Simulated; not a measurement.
# 2H-LaI2 monolayer in a perpendicular field, part 3 of 3

Aim: how the 2H-LaI2 monolayer screens a field along its normal, and what the field does to its bands. A positive field points along +c.

Plane-wave DFT, PBE-D3(BJ), built-in PAW (set soft_1); PAW set soft_1.

So far, gap along the path (eV): step 3 (single point, field 0) 0.359; step 4 (field 0.1 V/Å) 0.359.

## (5) Single point, field -0.1 V/Å

input.yaml reads:

```yaml
crystal:
  lattice:
    - [4.2468165938, 0.0, 0.0]
    - [-2.1234082969, 3.6778510554, 0.0]
    - [0.0, 0.0, 22.2530678535]
  atoms:
    - { symbol: I, position: [0.3333333333, 0.6666666667, 0.4044386176], spin: 0.01 }
    - { symbol: La, position: [0.0, 0.0, 0.5], spin: 0.38 }
    - { symbol: I, position: [0.3333333333, 0.6666666667, 0.5955613824], spin: 0.01 }
magnetization:
  spin_polarized: true
kpoints:
  mp_grid: { grid: [12, 12, 1] }
  band_path:
    path: [[0, 0, 0], [0.5, 0, 0], [0.33333333, 0.33333333, 0], [0, 0, 0]]
    npoints: 16
hamiltonian:
  xc: pbe
  dispersion: d3bj
  pseudopotentials: { kind: paw, paw: { folder: soft_1 } }
scf:
  occupations: { method: fermi_dirac, width: 0.02585 }
  convergence: { dr2_threshold: 1.0e-10 }
efield:
  axis: 3
  dipole_correction: true
  ramp_position: 0.9591
  ramp_width: 0.0818
  amplitude: -0.1
output:
  write_potential: true
  write_density: true
  volumetric_format: npy
```

Started as:

```bash
$ dft run input.yaml --threads 4 --pin off --max-ram 6144MiB --backend cpu --events-out ev --progress --plain --runs-dir out
```

Numbers of over 12 decimals in the logs are rounded to 6 here.

What it wrote:

```text
[...]
Crystal: 3 atoms, lattice volume = 347.574 Å³
Basis set: ecut = 420 eV, 6765 PW (Γ)
Bands: 28, of which v1, the nominal top of the filled ones, is band 23 counted from 1 (22 counted from 0)
Symmetry: 6 space group operations
k-points: 19 of 144 (time reversal used)
[...]
Starting moments: Σ|m| = 0.4 μB on 3 of 3 sites
[...]
k-point 1 ↑: bands = [... 19 lower, -2.6543, -2.5722, -2.5662, 0.2069, 1.0912, 1.3885, 1.3886, 1.5403, ... 1 higher]
  k-point 2 ↑: bands = [... 19 lower, -2.7205, -2.7185, -2.6330, 0.0973, 1.1579, 1.3531, 1.4318, 1.4927, ... 1 higher]
  k-point 18 ↓: bands = [... 19 lower, -3.5611, -3.2945, -3.1824, 1.3379, 1.4525, 1.5121, 1.5676, 1.6862, ... 1 higher]
[key lines of the parts left out:]
SCF converged after 13 iterations
Magnetization: 0.9999 μB (23.0000 up, 22.0000 down)
Free energy (F): -21281.368044 eV
Fermi energy:    0.524613 eV
Dipole field:    D = -0.027513 V/Å  (p = -0.052847 e·Å, saw-weighted, corrected)
```

Run time: 23 s. Hardware: 4 threads of Arm Neoverse V1, shared host; peak memory 0.85 GiB.

The dipole is -0.0528 e·Å, and the gap 0.359 eV.

## (6) Response, atoms held

This step: plane-wave DFT, PBE-D3(BJ), built-in PAW (set soft_1); response to a field along the normal, atoms held; PAW set soft_1.

The dipoles give the slope, and the difference of two potentials shows where the field is screened.

This step gave:

* equivalent conductor thickness p/(ε₀AE): 6.122 Å
* distance between the outer atoms: 4.253 Å

Table of dipole of the cell by applied field:

```
applied field (V/Å)  dipole of the cell (e·Å)
            -0.1000                   -0.0528
             0.0000                   -6.1e-7
             0.1000                    0.0528
```

The total moment stays at 1.000 μB for applied field from -0.1 to 0.1 V/Å.

Local field over the applied field, running mean. From the potentials at -0.1 and 0.1 V/Å; running mean over 2.5 Å. Table of local field over applied field by z:

z (Å), local field over applied field and a bar from the least value:
```
      4.5      0.998 ##############################
      5.0      0.995 ##############################
      5.5      0.986 ##############################
      6.0      0.961 #############################
      6.5      0.901 ###########################
      7.0      0.787 #######################
      7.5      0.630 ##################
      8.0      0.459 ############
      8.5      0.297 ######
      9.0      0.177 ##
      9.5      0.121 
     10.0      0.107 
     10.5      0.116 
     11.0      0.128 #
     11.5      0.123 #
     12.0      0.109 
     12.5      0.111 
     13.0      0.141 #
     13.5      0.228 ####
     14.0      0.374 #########
     14.5      0.544 ###############
     15.0      0.711 ####################
     15.5      0.850 #########################
     16.0      0.937 ############################
     16.5      0.976 #############################
     17.0      0.992 ##############################
     17.5      0.997 ##############################
     18.0      0.999 ##############################
```

Electrons, planar mean, per unit field. The induced electron density by z:

```
z (Å)  induced electron density (e/Å³ per V/Å)
  4.5                                   6.6e-6
  5.0                                   2.0e-5
  5.5                                   6.1e-5
  6.0                                   1.8e-4
  6.5                                   5.0e-4
  7.0                                  0.00128
  7.5                                  0.00266
  8.0                                  0.00331
  8.5                                  0.00157
  9.0                                   7.3e-4
  9.5                                   4.3e-5
 10.0                                  -7.3e-4
 10.5                                  -2.4e-4
 11.0                                   3.7e-4
 11.5                                  -3.3e-4
 12.0                                   6.6e-4
 12.5                                   3.4e-4
 13.0                                  -2.6e-4
 13.5                                 -0.00117
 14.0                                 -0.00246
 14.5                                 -0.00327
 15.0                                 -0.00193
 15.5                                  -8.2e-4
 16.0                                  -3.0e-4
 16.5                                  -1.1e-4
 17.0                                  -3.5e-5
 17.5                                  -1.1e-5
 18.0                                  -3.8e-6
```

By hand: between -0.1 and 0.1 V/Å the dipole changes by 0.1057 e·Å, a slope of 0.5285 e·Å²/V. A perfect conductor of thickness t has p = ε₀AEt, so t = 180.95 × 0.5285 / 15.619 = 6.12 Å (e/ε₀ = 180.95 V·Å, A in Å²).

The induced dipole is that of a conductor 6.12 Å thick.

## (7) Results

```json
{
  "gap without field": "0.359 eV",
  "ionisation energy, upper face": "3.91 eV",
  "electron affinity, upper face": "3.56 eV",
  "equivalent conductor thickness, atoms held": "6.12 Å"
}
```

The induced dipole equals that of a perfect conductor 6.12 Å thick, while the outer atoms lie 4.25 Å apart; an out-of-plane ε follows only once a thickness t is chosen, by 1 − 1/ε = 6.12 Å / t. The gap stays within 0.01 eV of 0.36 eV over the fields run, up to 0.1 V/Å in size. Semilocal functionals give gaps that are too small, and excitons are not included. The magnetic order is the one reached from the typed start; other orders were not compared. Spin-orbit coupling is left out, which matters for the bands of elements this heavy.

[Logs are printed without paths, hosts, clocks, repeated set-up lines and the standing remarks that a program may print on its own settings, such as how far it seeks lower states.]

[Hosts, paths, dates, database ids (printed as entryN), source tags and the programs' standing remarks are cut or masked in the printed files.]

[Maps of the electrostatic potential energy from the program leave out the sawtooth potential of an applied field or a dipole correction, so their vacuum need not be flat; planar profiles and work functions include it.]
